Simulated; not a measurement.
# Ge2WN4 (MoSi2N4-type monolayer): the gap up the ladder of methods, part 2 of 2

Aim: the gap of Ge2WN4 (MoSi2N4-type monolayer) at several levels of theory on one structure, with the time that each takes.

Density functionals, hybrids and G0W0, plane waves, PAW. Known limits of the many-body steps: not at the basis limit; coarse mesh for a sheet; no spin-orbit coupling.

So far. Step 4 (HSE06 on the 6×6×1 mesh): The gap stands +0.38 eV against PBE. Step 5 (PBE0 on the 6×6×1 mesh): The gap stands +1.02 eV against PBE.

In doubt: masses and optical values from hybrid runs of this build are listed as unsure (step 7), which bears on the screening that GW takes from such a start.

### Step 6. G0W0@PBE, 6×6×1 mesh, 357 empty bands, screening to 65 eV, PAW set soft_1 files

G0W0 replaces the xc potential by the self-energy, built once from these orbitals. Only a window of levels is corrected, while the sums run over the empty bands that the input names. This step takes PAW set soft_1 files.

This step: G0W0 on PBE, plane waves, PAW; PAW set soft_1.

File input.yaml:

```yaml
crystal:
  lattice:
    - [3.0225679901, 0.0, 0.0]
    - [-1.511283995, 2.6176206641, 0.0]
    - [0.0, 0.0, 38.0]
  atoms:
    - { symbol: W, position: [0.0, 0.0, 0.5] }
    - { symbol: "N", position: [0.3333333333, 0.6666666667, 0.5320268673] }
    - { symbol: "N", position: [0.3333333333, 0.6666666667, 0.4679731327] }
    - { symbol: Ge, position: [0.3333333333, 0.6666666667, 0.5814330809] }
    - { symbol: Ge, position: [0.3333333333, 0.6666666667, 0.4185669191] }
    - { symbol: "N", position: [0.6666666667, 0.3333333333, 0.5976206751] }
    - { symbol: "N", position: [0.6666666667, 0.3333333333, 0.4023793249] }
  periodic: [true, true, false]
kpoints:
  mp_grid: { grid: [6, 6, 1] }
hamiltonian:
  xc: pbe
  pseudopotentials: { kind: paw, paw: { folder: soft_1 } }
scf:
  occupations: { method: fixed }
  convergence: { dr2_threshold: 1.0e-10 }
gw:
  n_empty_bands: 357
  ecut_chi: 65.0
  qp_bands: [v2, c2]
  qp_kpoints: band_edges
  screening: { model: contour_deformation }
```

Started as:

```sh
$ dft run input.yaml --threads 4 --pin off --max-ram 17510MiB --backend cpu --events-out ev --progress --plain --runs-dir out
```

Numbers of over 12 decimals in the logs are rounded to 6 here.

The log of the run:

```text
[...]
Crystal: 7 atoms, lattice volume = 300.654 Å³
Basis set: ecut = 420 eV, 5767 PW (Γ)
Bands: 38, of which v1, the nominal top of the filled ones, is band 31 counted from 1 (30 counted from 0)
Symmetry: 12 space group operations
[...]
k-points: 7 of 36 (time reversal used)
[...]
1    33     -2.7779   -12.6282    -4.2468   -17.8545  0.7656    -1.7651    -1.7984  root
[...]
6    30     -7.9055   -21.3675     3.8005   -17.0943  0.7323    -8.3840    -8.3781  root
     6    31     -5.8928   -20.3680     0.9936   -19.4145  0.7557    -5.8528    -5.8527  root
     6    32     -4.0456   -16.4833    -3.1064   -20.3211  0.7543    -3.3008    -3.3142  root
     6    33     -1.7398   -14.7228    -4.6428   -20.3509  0.7462    -0.7190    -0.7545  root
[key lines of the parts left out:]
SCF converged after 13 iterations
Free energy (F): -20513.381529 eV
Fermi energy:    -5.360528 eV
```

The job ended after 4.2 min (4 threads of Arm Neoverse V1, shared host; peak memory 3.4 GiB).

Numbers from this step:

```
bands summed                                 : 388
plane waves in the screening matrix          : 295
G0W0 gap on the mesh                         : 1.882 eV
k of the valence top                         : 0, 0, 0
k of the conduction bottom                   : 0.3333, 0.3333, 0
starting gap on the mesh                     : 1.315 eV
least direct G0W0 gap on the computed points : 2.538 eV
```

The gap on the mesh goes from 1.31 eV to 1.88 eV, a correction of +0.57 eV. Between the two edge states, bare exchange in place of the xc potential would open the gap by 4.09 eV, and correlation takes back 3.53 eV. The start differs from the 1.26 eV found before because this mesh misses an edge.

### Step 7. G0W0@HSE06, 6×6×1 mesh, 166 empty bands, screening to 39 eV, PAW set soft_1 files

One-shot GW remembers its start. Another functional's orbitals and levels show by how much. Bands and cutoff are not those of the step before, so part of the change comes from them.

This step: G0W0 on HSE06, plane waves, PAW; PAW set soft_1.

Edit input.yaml of step 6 so:

```diff
@@ -17,3 +17,3 @@
 hamiltonian:
-  xc: pbe
+  xc: hse06
   pseudopotentials: { kind: paw, paw: { folder: soft_1 } }
@@ -21,6 +21,5 @@
   occupations: { method: fixed }
-  convergence: { dr2_threshold: 1.0e-10 }
 gw:
-  n_empty_bands: 357
-  ecut_chi: 65.0
+  n_empty_bands: 166
+  ecut_chi: 39.0
   qp_bands: [v2, c2]
```

The log of the run:

```text
[...]
Crystal: 7 atoms, lattice volume = 300.654 Å³
Basis set: ecut = 420 eV, 5767 PW (Γ)
Bands: 38, of which v1, the nominal top of the filled ones, is band 31 counted from 1 (30 counted from 0)
Symmetry: 12 space group operations
[...]
k-points: 7 of 36 (time reversal used)
[...]
1    32     -2.9035   -12.8031    -3.3499   -17.1161  0.8012    -1.9210    -1.9404  root
     1    33     -2.2825   -12.2764    -3.8519   -17.0290  0.7997    -1.3635    -1.3818  root
[...]
6    30     -8.9525   -21.4121     3.6376   -18.0709  0.7731    -8.6569    -8.6562  root
     6    31     -6.3404   -20.1124     1.1167   -19.5182  0.7899    -5.8212    -5.8179  root
     6    32     -4.0404   -16.4371    -2.6276   -20.0682  0.7880    -3.0166    -3.0369  root
     6    33     -1.2075   -14.5724    -4.1340   -19.6518  0.7781    -0.2379    -0.2622  root
[key lines of the parts left out:]
Free energy (F): -20515.649636 eV
Fermi energy:    -5.678548 eV
```

Elapsed: 4.3 min, on 4 threads; peak memory 6.4 GiB.

Numbers from this step:

* bands summed: 197
* plane waves in the screening matrix: 189
* G0W0 gap on the mesh: 2.111 eV
* k of the valence top: 0, 0, 0
* k of the conduction bottom: 0.3333, 0.3333, 0
* starting gap on the mesh: 1.638 eV
* least direct G0W0 gap on the computed points: 2.781 eV

Against the run with 6×6×1 mesh, 357 empty bands, screening to 65 eV, PAW set soft_1 files on PBE, the gap moves by +0.23 eV, while the start moved by +0.32 eV.

### Step 8. The ladder

Times are wall times on 4 threads of Arm Neoverse V1, shared host, good to a factor of about two. G0W0 rows are gaps on the mesh, lowered by the amount that the mesh misses the start's edges, a rough step that assumes the same correction there, and left as they are where G0W0 moved an edge. Each GW time includes its own self-consistent start, and the row with a band path holds that path's cost.

| level | mesh | empty bands, cutoff | gap (eV) | least direct gap (eV) | time |
| --- | --- | --- | --- | --- | --- |
| PBE | 9×9×1 | - | 1.26 | 1.76 | 12 s |
| PBE+SOC | 9×9×1 | - | 1.24 | 1.60 | 86 s |
| HSE06 | 6×6×1 | - | 1.64 | 2.30 | 1.7 min |
| PBE0 | 6×6×1 | - | 2.28 | 2.95 | 1.8 min |
| G0W0@PBE | 6×6×1 | 357, 65 eV | 1.83 | - | 4.2 min |
| G0W0@HSE06 | 6×6×1 | 166, 39 eV | 2.11 | - | 4.3 min |

### Step 9. Outcome

* PBE: 1.26 eV
* PBE+SOC: 1.24 eV
* HSE06: 1.64 eV
* PBE0: 2.28 eV
* G0W0@PBE: 1.83 eV (388 bands)
* G0W0@HSE06: 2.11 eV (197 bands)
* how G0W0 is read: gap on the mesh, lowered by the amount that the mesh misses the start's edges, a rough step that assumes the same correction there
* known limits: not at the basis limit; coarse mesh for a sheet; no spin-orbit coupling

What this shows: The lowest rung within 0.25 eV of G0W0@PBE is HSE06 (1.64 eV), though that yardstick moves with the start of G0W0. Of the functionals, HSE06 lies nearest G0W0@PBE (−0.19 eV), at 0.40 times its time. The G0W0 values span 0.28 eV over their starting points, which themselves span 0.38 eV; the highest and lowest are at different counts of bands, so the spread is not like for like. PBE0 lies 0.65 eV above HSE06, from the long-range exchange that HSE06 screens away. Spin-orbit coupling changes the PBE gap by −0.02 eV; only rows marked SOC hold it. The G0W0 rows differ in bands and cutoff, so their differences hold a basis part of either sign. Bands and cutoff are finite, so the gap is not at the basis limit. The miss can reach some tenths of an eV and take either sign; the mesh is an error of its own. Mesh or cutoff lie under what a gap needs, so these runs test behaviour and cost; their gaps are not to be quoted. The mesh in the plane is coarse for a sheet; gap and any exciton binding can still move on denser ones.

[Paths, hosts, dates, memory and timing lines, banners, echoed tables and standing remarks are left out of the program output.]

[Logs are printed without paths, hosts, clocks, repeated set-up lines and the standing remarks that a program may print on its own settings, such as how far it seeks lower states.]

[Runs of the session that timed out or met a known fault of the program may be left out.]

[Cells called generated may have been cut or substituted from an entry of the Crystallography Open Database or the Materials Project.]

[Hosts, paths, dates, database ids (printed as entryN), source tags and the programs' standing remarks are cut or masked in the printed files.]
